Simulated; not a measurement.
Consider LaBr3 (model cell, started as ReO3 type), space group Pm-3m.

The structure is cubic, space group Pm-3m (No. 221). Conventional cell: a = 5.871 Å, b = 5.871 Å, c = 5.871 Å, α = 90.00°, β = 90.00°, γ = 90.00°. Nearest to La lie 6 Br at 2.94 Å. Nearest to Br lie 2 La at 2.94 Å. Farther neighbours and most contacts between anions are not listed.

```xyz
4
Lattice="5.8714 0.0000 0.0000 0.0000 5.8714 0.0000 0.0000 0.0000 5.8714" Properties=species:S:1:pos:R:3 pbc="T T T"
La    0.0000    0.0000    0.0000
Br    2.9357    0.0000    0.0000
Br    0.0000    2.9357    0.0000
Br    0.0000    0.0000    2.9357
```

Method: DFT r2SCAN, scalar-relativistic, plane waves, PAW. Run with cutoff 500 eV, 6×6×6 k-mesh, fixed occupations. Spin-orbit coupling is left out, which can matter for the heavy elements here. The starting cell was built on a prototype and not taken from a measurement, so the phase need not exist.

Transverse modes.

Q: Predict the infrared spectrum.

4 atoms give 9 optical modes at Γ; symmetry groups them and decides which can show, and 2 distinct lines are stronger than 1 % of the strongest. The crystal has an inversion centre, so only odd (u) modes absorb infrared light. The infrared spectrum is led by the line at 148 cm⁻¹ (T1u), followed by 40 (T1u).

Transverse modes. Infrared lines, with heights relative to the strongest:

| position (cm⁻¹) | label | relative intensity |
| --- | --- | --- |
| 27 | T2u | 0.0 |
| 40 | T1u | 11 |
| 148 | T1u | 100 |

Run time: 2.9 min on 4 threads of Arm Neoverse V2, shared host (DFPT phonons, r2SCAN, LaBr3, 4 atoms, k-mesh 6×6×6, cutoff 500 eV).

[Logs are printed without paths, hosts, clocks, repeated set-up lines and the standing remarks that a program may print on its own settings, such as how far it seeks lower states.]

[Hosts, paths, dates, database ids (printed as entryN), source tags and the programs' standing remarks are cut or masked in the printed files.]
